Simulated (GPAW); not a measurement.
# Ballistic transport through a Ga chain with one Si atom in line, from relaxation to T(E), part 2 of 3

Aim: the conductance of a Ga chain with one Si atom in line after relaxation, and whether geometry, basis or functional moves it most.

GPAW 26.7.0; GPAW LCAO, PAW setups; relaxation of the junction within the symmetry of its start, lead ends held (the session's first sound run).

So far, transmission at the Fermi level (one spin): step 3 (GPAW, dzp) 2.20.

## 4. GPAW, szp: basis = "szp(dzp)"

Level of this step: GPAW LCAO, PAW setups; Landauer transmission from Green's functions with principal layers (ASE), zero bias (GPAW).

One radial function a shell plus polarisation makes the matrices smaller; the question is what that costs.

The input, run.py:

```python
import json
import numpy as np
from ase import Atoms
from ase.transport.calculators import TransportCalculator
from gpaw import GPAW, FermiDirac
from gpaw.lcao.tools import get_lcao_hamiltonian
from scipy.linalg import eigh

# The junction with lead layers at both ends, along the third cell vector
device = Atoms(
    ['Ga', 'Ga', 'Ga', 'Ga', 'Ga', 'Ga', 'Si', 'Ga', 'Ga', 'Ga', 'Ga', 'Ga', 'Ga'],
    positions=[
        [4.50000, 4.50000, 1.27500],
        [4.50000, 4.50000, 3.82500],
        [4.50000, 4.50000, 6.37500],
        [4.50000, 4.50000, 8.92500],
        [4.50000, 4.50000, 11.47500],
        [4.50000, 4.50000, 14.05143],
        [4.50000, 4.50000, 16.39190],
        [4.50000, 4.50000, 18.73237],
        [4.50000, 4.50000, 21.30880],
        [4.50000, 4.50000, 23.85880],
        [4.50000, 4.50000, 26.40880],
        [4.50000, 4.50000, 28.95880],
        [4.50000, 4.50000, 31.50880]],
    cell=[[9.0, 0.0, 0.0], [0.0, 9.0, 0.0], [0.0, 0.0, 32.7838]],
    pbc=True)

# One principal layer of the lead: the first 3 atoms of the device
lead = Atoms(
    ['Ga', 'Ga', 'Ga'],
    positions=[
        [4.50000, 4.50000, 1.27500],
        [4.50000, 4.50000, 3.82500],
        [4.50000, 4.50000, 6.37500]],
    cell=[[9.0, 0.0, 0.0], [0.0, 9.0, 0.0], [0.0, 0.0, 7.65]],
    pbc=True)

settings = dict(mode='lcao', basis='szp(dzp)', xc='PBE', h=0.2,
                occupations=FermiDirac(0.1), maxiter=250,
                mixer=dict(beta=0.1, nmaxold=8, weight=100.0),
                convergence=dict(density=0.0001))
energies = np.arange(-2, 2 + 1e-9, 0.025)
eta = 0.0001
n1, n2 = 1, 1
# k and -k transmit alike, so half of the mesh across the current serves
mesh = [(i, j) for i in range(n1) for j in range(n2) if (i, j) <= (-i % n1, -j % n2)]
weights = np.array([1 if (i, j) == (-i % n1, -j % n2) else 2 for i, j in mesh]) / (n1 * n2)


def ground_state(atoms, size, txt):
    atoms.calc = GPAW(kpts={'size': size, 'gamma': True}, symmetry={'tolerance': 1e-3}, txt=txt, **settings)
    atoms.get_potential_energy()
    return atoms.calc.get_fermi_level()


def blocks(atoms, fermi, points, nz, cells):
    """H - E_F S and S between cell 0 and the cells above it, at each point across the current."""
    kz = np.arange(nz) / nz
    calc = atoms.calc.fixed_density(kpts=[(*k, z) for k in points for z in kz], symmetry='off', txt=None)
    H, S = get_lcao_hamiltonian(calc)
    H = (H - fermi * S).reshape(len(H), len(points), nz, *S.shape[1:])
    S = S.reshape(H.shape[1:])
    phases = [np.exp(-2j * np.pi * kz * R) / nz for R in cells]
    return [(np.einsum('skzij,z->ksij', H, p), np.einsum('kzij,z->kij', S, p)) for p in phases]


def pair(a, b):
    return np.block([[a, b], [b.T.conj(), a]])


def count_channels(h, s, cells, nk=240):
    """Half the number of times that the lead's bands cross each energy, unfolded to its shortest repeat."""
    b = len(h) // cells
    bands = []
    for k in (np.arange(nk + 1) + 0.5) / nk:
        hk, sk = h[:b, :b].copy(), s[:b, :b].copy()
        for R in range(1, cells):
            phase, block = np.exp(2j * np.pi * k * R), slice(R * b, (R + 1) * b)
            hk += h[:b, block] * phase + (h[:b, block] * phase).T.conj()
            sk += s[:b, block] * phase + (s[:b, block] * phase).T.conj()
        w, u = eigh(sk)
        x = u[:, w > 1e-5] / w[w > 1e-5]**0.5  # drop near-dependent combinations
        bands.append(np.r_[eigh(x.T.conj() @ hk @ x, eigvals_only=True), [1e9] * (w <= 1e-5).sum()])
    below = np.array(bands)[:, :, None] < energies
    return (below[1:] != below[:-1]).sum((0, 1)) / 2


fermi_lead = ground_state(lead, (1, 1, 15), 'lead.txt')
fermi_device = ground_state(device, (1, 1, 3), 'device.txt')
T, channels, eigen, tail, misfit, shifts = [], [], [], 0.0, 0.0, []
for first in range(0, len(mesh), 657):
    points = [(i / n1, j / n2) for i, j in mesh[first:first + 657]]
    (H0k, S0k), (H1k, S1k), (H2k, _) = blocks(lead, fermi_lead, points, 5, range(3))
    [(Hk, Sk)] = blocks(device, fermi_device, points, 2, [0])
    tail = max(tail, abs(H2k).max())
    for H0, S0, H1, S1, H, S in zip(H0k, S0k, H1k, S1k, Hk, Sk):
        n = len(S0)
        # Shift the lead onto the potential of the device's first layer
        shift = ((H[:, 0, 0] - H0[:, 0, 0]) / S0[0, 0]).real.mean()
        shifts.append(shift)
        misfit = max(misfit, abs(H[:, :n, :n] - H0 - shift * S0).max())
        Tk, Ck, Ek = [], [], []
        for s in range(len(H)):
            t = s % len(H0)  # a lead without moments serves both spins
            h1, s1 = pair(H0[t] + shift * S0, H1[t] + shift * S1), pair(S0, S1)
            leads = dict(h1=h1, s1=s1, energies=energies, eta=eta, eta1=eta, eta2=eta)
            calc = TransportCalculator(h=H[s], s=S, eigenchannels=3, **leads)
            Tk.append(calc.get_transmission())
            Ek.append(np.sort(calc.eigenchannels_ne, axis=0)[::-1])
            Ck.append(count_channels(h1, s1, 6))
        T.append(Tk)
        channels.append(Ck)
        eigen.append(Ek)
T, channels = np.array(T), np.array(channels)
mean, open_channels = np.einsum('kse,k->se', T, weights), np.einsum('kse,k->se', channels, weights)

print(f'basis functions: device {len(S)}, principal layer {n}')
print(f'Fermi level: lead {fermi_lead:.4f} eV, device {fermi_device:.4f} eV; lead shifted by {np.mean(shifts):.4f} eV')
print(f'largest coupling past the next layer {tail:.2e} eV, largest misfit of the first layer {misfit:.3f} eV')
print('  E-E_F (eV)   ' + 'T (one spin)  channels')
for e, t, c in zip(energies, mean.T, open_channels.T):
    print(f'{e:10.3f}  ', *[f'{x:11.4e}' for x in t], *[f'{x:9.4f}' for x in c])

kT = 8.617333e-5 * 300
fine = np.linspace(energies[0], energies[-1], 4001)
both = np.exp(np.interp(fine, energies, np.log(np.maximum(mean.sum(0) * 2 / len(mean), 1e-30))))
fermi = lambda mu: 1 / (1 + np.exp(np.clip((fine - mu) / kT, -200, 200)))
slope = fermi(0) * (1 - fermi(0)) / kT
G = np.trapezoid(both * slope, fine) / 2
seebeck = -np.trapezoid(both * slope * fine, fine) / (2 * G * 300) * 1e6
print(f'conductance at 300 K: {G:.5g} G0 a cell; thermopower {seebeck:.4g} uV/K')
bias = [0.1, 0.2, 0.5, 1.0, 1.5, 2.0]
current = [38.74 * np.trapezoid(both * (fermi(V / 2) - fermi(-V / 2)), fine) for V in bias]
for V, I in zip(bias, current):
    print(f'current from the zero-bias T(E) at {V} V: {I:.5g} uA')
zero = abs(energies).argmin()
json.dump(dict(energies=energies.tolist(), T=mean.tolist(), channels=open_channels.tolist(), G=G, seebeck=seebeck,
               bias=bias, current=current, tail=tail, misfit=misfit, shift=np.mean(shifts), n_device=len(S), n_lead=n,
               fermi=[fermi_lead, fermi_device], energy=device.get_potential_energy(),
               moments=device.get_magnetic_moments().tolist(), mesh=mesh, weights=weights.tolist(),
               T_k=T[:, :, zero].tolist(), eigen=np.array(eigen[0]).tolist()), open('result.json', 'w'))
```

The run is started by

```
$ OMP_NUM_THREADS=1 OPENBLAS_NUM_THREADS=1 python run.py
```

Log:

```text
basis functions: device 117, principal layer 27
Fermi level: lead -3.1746 eV, device -3.3051 eV; lead shifted by -0.0225 eV
largest coupling past the next layer 5.81e-05 eV, largest misfit of the first layer 0.038 eV
  E-E_F (eV)   T (one spin)  channels
    -2.000    9.1033e-01    1.0000
    -1.975    9.1012e-01    1.0000
    -1.950    9.0975e-01    1.0000
    -1.925    9.0917e-01    1.0000
    -1.900    9.0827e-01    1.0000
    -1.875    9.0689e-01    1.0000
    -1.850    9.0474e-01    1.0000
    -1.825    9.0129e-01    1.0000
    -1.800    8.9540e-01    1.0000
    -1.775    8.8427e-01    1.0000
    -1.750    8.5874e-01    1.0000
    -1.725    7.6257e-01    1.0000
    -1.700    1.6848e-04    0.0000
    -1.675    3.5846e-06    0.0000
    -1.650    1.1009e-06    0.0000
    -1.625    6.1880e-07    0.0000
[...]
1.825    2.8112e+00    3.0000
     1.850    2.8190e+00    3.0000
     1.875    2.8267e+00    3.0000
     1.900    2.8340e+00    3.0000
     1.925    2.8412e+00    3.0000
     1.950    2.8480e+00    3.0000
     1.975    2.8546e+00    3.0000
     2.000    2.8608e+00    3.0000
conductance at 300 K: 2.1264 G0 a cell; thermopower -1.953 uV/K
current from the zero-bias T(E) at 0.1 V: 16.403 uA
current from the zero-bias T(E) at 0.2 V: 32.356 uA
current from the zero-bias T(E) at 0.5 V: 73.592 uA
current from the zero-bias T(E) at 1.0 V: 131.22 uA
current from the zero-bias T(E) at 1.5 V: 189.63 uA
current from the zero-bias T(E) at 2.0 V: 250.91 uA
```

The job ended after 33 s (1 thread of Arm Neoverse V2, shared host; peak memory 1.1 GiB).

Numbers from this step:

- conductance: 2.126 G₀
- thermopower: -1.953 μV/K
- largest coupling past the next principal layer: 5.81e-5 eV
- largest misfit of the first principal layer: 0.03835 eV
- shift that aligns the lead: -0.02255 eV
- basis functions of the junction: 117
- basis functions of a principal layer: 27
- transmission at the Fermi level (one spin): 2.151
- open channels of the lead at the Fermi level (one spin): 3

One spin. The transmission, zone mean by energy, zero at the Fermi level:

| energy (eV) | transmission, zone mean |
| --- | --- |
| -2.000 | 0.910 |
| -1.900 | 0.908 |
| -1.800 | 0.895 |
| -1.700 | 1.7e-4 |
| -1.600 | 4.8e-7 |
| -1.500 | 2.1e-6 |
| -1.400 | 0.780 |
| -1.300 | 0.867 |
| -1.200 | 0.885 |
| -1.100 | 0.894 |
| -1.000 | 0.898 |
| -0.900 | 0.901 |
| -0.800 | 0.903 |
| -0.700 | 0.904 |
| -0.600 | 0.905 |
| -0.500 | 0.906 |
| -0.400 | 0.907 |
| -0.300 | 0.907 |
| -0.200 | 1.27 |
| -0.100 | 1.98 |
| 0.000 | 2.15 |
| 0.100 | 2.11 |
| 0.200 | 2.06 |
| 0.300 | 2.04 |
| 0.400 | 2.05 |
| 0.500 | 2.06 |
| 0.600 | 2.09 |
| 0.700 | 2.14 |
| 0.800 | 2.20 |
| 0.900 | 2.28 |
| 1.000 | 2.36 |
| 1.100 | 2.45 |
| 1.200 | 2.52 |
| 1.300 | 2.59 |
| 1.400 | 2.64 |
| 1.500 | 2.69 |
| 1.600 | 2.73 |
| 1.700 | 2.77 |
| 1.800 | 2.80 |
| 1.900 | 2.83 |
| 2.000 | 2.86 |

Crossings of the lead's bands, unfolded to its shortest repeat. Table of open channels, zone mean by energy, zero at the Fermi level:

energy (eV), open channels, zone mean and a bar:
```
   -2.000       1.00 ##########
   -1.900       1.00 ##########
   -1.800       1.00 ##########
   -1.700       0.00 
   -1.600       0.00 
   -1.500       0.00 
   -1.400       1.00 ##########
   -1.300       1.00 ##########
   -1.200       1.00 ##########
   -1.100       1.00 ##########
   -1.000       1.00 ##########
   -0.900       1.00 ##########
   -0.800       1.00 ##########
   -0.700       1.00 ##########
   -0.600       1.00 ##########
   -0.500       1.00 ##########
   -0.400       1.00 ##########
   -0.300       1.00 ##########
   -0.200       3.00 ##############################
   -0.100       3.00 ##############################
    0.000       3.00 ##############################
    0.100       3.00 ##############################
    0.200       3.00 ##############################
    0.300       3.00 ##############################
    0.400       3.00 ##############################
    0.500       3.00 ##############################
    0.600       3.00 ##############################
    0.700       3.00 ##############################
    0.800       3.00 ##############################
    0.900       3.00 ##############################
    1.000       3.00 ##############################
    1.100       3.00 ##############################
    1.200       3.00 ##############################
    1.300       3.00 ##############################
    1.400       3.00 ##############################
    1.500       3.00 ##############################
    1.600       3.00 ##############################
    1.700       3.00 ##############################
    1.800       3.00 ##############################
    1.900       3.00 ##############################
    2.000       3.00 ##############################
```

Not self-consistent under bias; the bias window is split evenly. The current through one cell, from the zero-bias transmission by bias:

| bias (V) | current through one cell, from the zero-bias transmission (μA) |
| --- | --- |
| 0.100 | 16.4 |
| 0.200 | 32.4 |
| 0.500 | 73.6 |
| 1.000 | 131 |
| 1.500 | 190 |
| 2.000 | 251 |

The transmission of the three most open eigenchannels by energy, zero at the Fermi level:

| energy (eV) | channel 1 | channel 2 | channel 3 |
| --- | --- | --- | --- |
| -2.000 | 0.910 | 0 | 0 |
| -1.900 | 0.908 | 0 | 0 |
| -1.800 | 0.895 | 0 | 0 |
| -1.700 | 1.7e-4 | 0 | 0 |
| -1.600 | 4.8e-7 | 0 | 0 |
| -1.500 | 2.1e-6 | 0 | 0 |
| -1.400 | 0.780 | 0 | 0 |
| -1.300 | 0.867 | 0 | 0 |
| -1.200 | 0.885 | 0 | 0 |
| -1.100 | 0.894 | 0 | 0 |
| -1.000 | 0.898 | 0 | 0 |
| -0.900 | 0.901 | 0 | 0 |
| -0.800 | 0.903 | 0 | 0 |
| -0.700 | 0.904 | 0 | 0 |
| -0.600 | 0.905 | 0 | 0 |
| -0.500 | 0.906 | 0 | 0 |
| -0.400 | 0.907 | 2.4e-11 | 2.4e-11 |
| -0.300 | 0.907 | 2.5e-9 | 2.5e-9 |
| -0.200 | 0.907 | 0.182 | 0.182 |
| -0.100 | 0.907 | 0.535 | 0.535 |
| 0.000 | 0.907 | 0.622 | 0.622 |
| 0.100 | 0.907 | 0.599 | 0.599 |
| 0.200 | 0.907 | 0.576 | 0.576 |
| 0.300 | 0.907 | 0.568 | 0.568 |
| 0.400 | 0.907 | 0.571 | 0.571 |
| 0.500 | 0.907 | 0.579 | 0.579 |
| 0.600 | 0.907 | 0.594 | 0.594 |
| 0.700 | 0.907 | 0.617 | 0.617 |
| 0.800 | 0.906 | 0.648 | 0.648 |
| 0.900 | 0.906 | 0.686 | 0.686 |
| 1.000 | 0.906 | 0.728 | 0.728 |
| 1.100 | 0.906 | 0.770 | 0.770 |
| 1.200 | 0.906 | 0.808 | 0.808 |
| 1.300 | 0.907 | 0.841 | 0.841 |
| 1.400 | 0.907 | 0.869 | 0.869 |
| 1.500 | 0.907 | 0.892 | 0.892 |
| 1.600 | 0.912 | 0.912 | 0.907 |
| 1.700 | 0.931 | 0.931 | 0.908 |
| 1.800 | 0.947 | 0.947 | 0.908 |
| 1.900 | 0.963 | 0.963 | 0.909 |
| 2.000 | 0.976 | 0.976 | 0.910 |

The conductance, 2.13 G₀, lies 2.7 % below that of the dzp run.

## 5. GPAW, sz: basis = "sz(dzp)"

The minimal basis is the cheapest rung: no second zeta and no polarisation.

run.py, as its differences from that of step 4:

```diff
@@ -38,3 +38,3 @@
 
-settings = dict(mode='lcao', basis='szp(dzp)', xc='PBE', h=0.2,
+settings = dict(mode='lcao', basis='sz(dzp)', xc='PBE', h=0.2,
                 occupations=FermiDirac(0.1), maxiter=250,
```

Log:

```text
basis functions: device 52, principal layer 12
Fermi level: lead -3.2329 eV, device -3.3675 eV; lead shifted by -0.0217 eV
largest coupling past the next layer 5.75e-05 eV, largest misfit of the first layer 0.037 eV
  E-E_F (eV)   T (one spin)  channels
    -2.000    9.0181e-01    1.0000
    -1.975    9.0151e-01    1.0000
    -1.950    9.0096e-01    1.0000
[...]
1.975    2.6968e+00    3.0000
     2.000    2.7065e+00    3.0000
conductance at 300 K: 2.0802 G0 a cell; thermopower -1.847 uV/K
current from the zero-bias T(E) at 0.1 V: 16.042 uA
current from the zero-bias T(E) at 0.2 V: 31.619 uA
current from the zero-bias T(E) at 0.5 V: 71.694 uA
current from the zero-bias T(E) at 1.0 V: 127.17 uA
current from the zero-bias T(E) at 1.5 V: 182.85 uA
current from the zero-bias T(E) at 2.0 V: 240.7 uA
```

The job ended after 23 s (1 thread; peak memory 0.98 GiB).

Numbers from this step:

```
conductance                                    : 2.080 G₀
thermopower                                    : -1.847 μV/K
largest coupling past the next principal layer : 5.75e-5 eV
largest misfit of the first principal layer    : 0.03652 eV
shift that aligns the lead                     : -0.02166 eV
basis functions of the junction                : 52
basis functions of a principal layer           : 12
transmission at the Fermi level (one spin)     : 2.106
```

The conductance, 2.08 G₀, lies 4.8 % below that of the dzp run.

## 6. revPBE in the dzp basis: xc = "revPBE"

Back in the dzp basis, the functional changes from PBE to revPBE, to set the spread between functionals beside that between bases.

run.py, as its differences from that of step 5:

```diff
@@ -38,3 +38,3 @@
 
-settings = dict(mode='lcao', basis='sz(dzp)', xc='PBE', h=0.2,
+settings = dict(mode='lcao', basis='dzp', xc='revPBE', h=0.2,
                 occupations=FermiDirac(0.1), maxiter=250,
```

Log:

```text
basis functions: device 169, principal layer 39
Fermi level: lead -2.7655 eV, device -2.8728 eV; lead shifted by -0.0185 eV
largest coupling past the next layer 6.04e-05 eV, largest misfit of the first layer 0.039 eV
  E-E_F (eV)   T (one spin)  [channel counts left out]
    -2.000    9.0390e-01
    -1.975    9.0397e-01
    -1.950    9.0404e-01
[...]
1.975    2.8488e+00
     2.000    2.8555e+00
conductance at 300 K: 2.172 G0 a cell; thermopower -1.779 uV/K
current from the zero-bias T(E) at 0.1 V: 16.769 uA
current from the zero-bias T(E) at 0.2 V: 33.166 uA
current from the zero-bias T(E) at 0.5 V: 76.298 uA
current from the zero-bias T(E) at 1.0 V: 134.89 uA
current from the zero-bias T(E) at 1.5 V: 193.92 uA
current from the zero-bias T(E) at 2.0 V: 255.63 uA
```

Run time: 40 s. Hardware: 1 thread; peak memory 1.1 GiB.

This step gave:

- conductance: 2.172 G₀
- thermopower: -1.779 μV/K
- largest coupling past the next principal layer: 6.04e-5 eV
- largest misfit of the first principal layer: 0.03887 eV
- shift that aligns the lead: -0.01853 eV
- basis functions of the junction: 169
- basis functions of a principal layer: 39
- transmission at the Fermi level (one spin): 2.192

The conductance, 2.17 G₀, lies 0.6 % below that of the dzp run.

## 7. Without the relaxation: geometry = "as built"

The dzp basis with PBE on the structure as first built shows what the relaxation was worth.

run.py, as its differences from that of step 6:

```diff
@@ -17,5 +17,5 @@
         [4.50000, 4.50000, 11.47500],
-        [4.50000, 4.50000, 14.05143],
+        [4.50000, 4.50000, 14.02500],
         [4.50000, 4.50000, 16.39190],
-        [4.50000, 4.50000, 18.73237],
+        [4.50000, 4.50000, 18.75880],
         [4.50000, 4.50000, 21.30880],
@@ -38,3 +38,3 @@
 
-settings = dict(mode='lcao', basis='dzp', xc='revPBE', h=0.2,
+settings = dict(mode='lcao', basis='dzp', xc='PBE', h=0.2,
                 occupations=FermiDirac(0.1), maxiter=250,
```

Log:

```text
basis functions: device 169, principal layer 39
Fermi level: lead -2.8498 eV, device -2.9564 eV; lead shifted by -0.0192 eV
largest coupling past the next layer 6.03e-05 eV, largest misfit of the first layer 0.035 eV
  E-E_F (eV)   T (one spin)  [channel counts left out]
    -2.000    9.0563e-01
    -1.975    9.0562e-01
    -1.950    9.0564e-01
[...]
1.975    2.8281e+00
     2.000    2.8353e+00
conductance at 300 K: 2.2853 G0 a cell; thermopower -1.957 uV/K
current from the zero-bias T(E) at 0.1 V: 17.647 uA
current from the zero-bias T(E) at 0.2 V: 34.914 uA
current from the zero-bias T(E) at 0.5 V: 80.329 uA
current from the zero-bias T(E) at 1.0 V: 141.7 uA
current from the zero-bias T(E) at 1.5 V: 203.07 uA
current from the zero-bias T(E) at 2.0 V: 266.38 uA
```

It took 39 s on 1 thread; peak memory 1.1 GiB.

This step gave:

```
conductance                                    : 2.285 G₀
thermopower                                    : -1.957 μV/K
largest coupling past the next principal layer : 6.03e-5 eV
largest misfit of the first principal layer    : 0.03477 eV
shift that aligns the lead                     : -0.01919 eV
transmission at the Fermi level (one spin)     : 2.305
```

The conductance, 2.29 G₀, lies 4.6 % above that of the dzp run.

## 8. The ladder

Times are for 1 thread of Arm Neoverse V2, shared host. Results by setting:

| no. | run | conductance (G₀) | time | memory (GiB) |
| --- | --- | --- | --- | --- |
| 1 | dzp | 2.184 | 39 s | 1.1 |
| 2 | szp | 2.126 | 33 s | 1.1 |
| 3 | sz | 2.080 | 23 s | 0.98 |
| 4 | dzp revPBE | 2.172 | 40 s | 1.1 |
| 5 | asbuilt | 2.285 | 39 s | 1.1 |

## 9. Comparison

The curves are compared point by point over the common energies.

This step: comparison of transmission and cost over codes, levels and geometry (GPAW 26.7.0).

Ladder, by row:

| step | code | T at the Fermi level (sum over the listed spins) | conductance (G0) | r.m.s. T(E) from the first | wall time (s) | peak memory (GiB) | threads |
| --- | --- | --- | --- | --- | --- | --- | --- |
| dzp | GPAW | 2.205 | 2.184 | 0 | 39.11 | 1.09 | 1 |
| szp | GPAW | 2.151 | 2.126 | 0.2119 | 33.23 | 1.07 | 1 |
| sz | GPAW | 2.106 | 2.08 | 0.2664 | 23.39 | 0.98 | 1 |
| dzp-revPBE | GPAW | 2.192 | 2.172 | 0.07385 | 40.2 | 1.09 | 1 |
| asbuilt | GPAW | 2.305 | 2.285 | 0.05745 | 39.15 | 1.09 | 1 |

Transmission, zone mean, sum over the listed spins against energy, zero at the Fermi level:

| energy (eV) | dzp | szp | sz | dzp-revPBE | asbuilt |
| --- | --- | --- | --- | --- | --- |
| -2.000 | 0.904 | 0.910 | 0.902 | 0.904 | 0.906 |
| -1.800 | 0.906 | 0.895 | 0.861 | 0.905 | 0.906 |
| -1.600 | 0.908 | 4.8e-7 | 8.0e-7 | 0.906 | 0.909 |
| -1.400 | 0.880 | 0.780 | 0.831 | 0.902 | 0.876 |
| -1.200 | 0.902 | 0.885 | 0.874 | 0.906 | 0.901 |
| -1.000 | 0.906 | 0.898 | 0.884 | 0.908 | 0.906 |
| -0.800 | 0.909 | 0.903 | 0.887 | 0.910 | 0.910 |
| -0.600 | 0.911 | 0.905 | 0.889 | 0.911 | 0.913 |
| -0.400 | 0.912 | 0.907 | 0.889 | 0.912 | 0.916 |
| -0.200 | 1.43 | 1.27 | 1.24 | 1.44 | 1.50 |
| 0.000 | 2.20 | 2.15 | 2.11 | 2.19 | 2.31 |
| 0.200 | 2.12 | 2.06 | 1.99 | 2.11 | 2.24 |
| 0.400 | 2.08 | 2.05 | 1.96 | 2.04 | 2.20 |
| 0.600 | 2.14 | 2.09 | 1.97 | 2.12 | 2.24 |
| 0.800 | 2.23 | 2.20 | 2.05 | 2.22 | 2.32 |
| 1.000 | 2.38 | 2.36 | 2.18 | 2.37 | 2.43 |
| 1.200 | 2.52 | 2.52 | 2.33 | 2.51 | 2.55 |
| 1.400 | 2.64 | 2.64 | 2.45 | 2.63 | 2.64 |
| 1.600 | 2.73 | 2.73 | 2.55 | 2.72 | 2.71 |
| 1.800 | 2.80 | 2.80 | 2.63 | 2.80 | 2.78 |
| 2.000 | 2.86 | 2.86 | 2.71 | 2.86 | 2.84 |

(Continued in part 3 of 3.)

[Logs are printed without paths, hosts, clocks, repeated set-up lines and the standing remarks that a program may print on its own settings, such as how far it seeks lower states.]

[Hosts, paths, dates, database ids (printed as entryN), source tags and the programs' standing remarks are cut or masked in the printed files.]
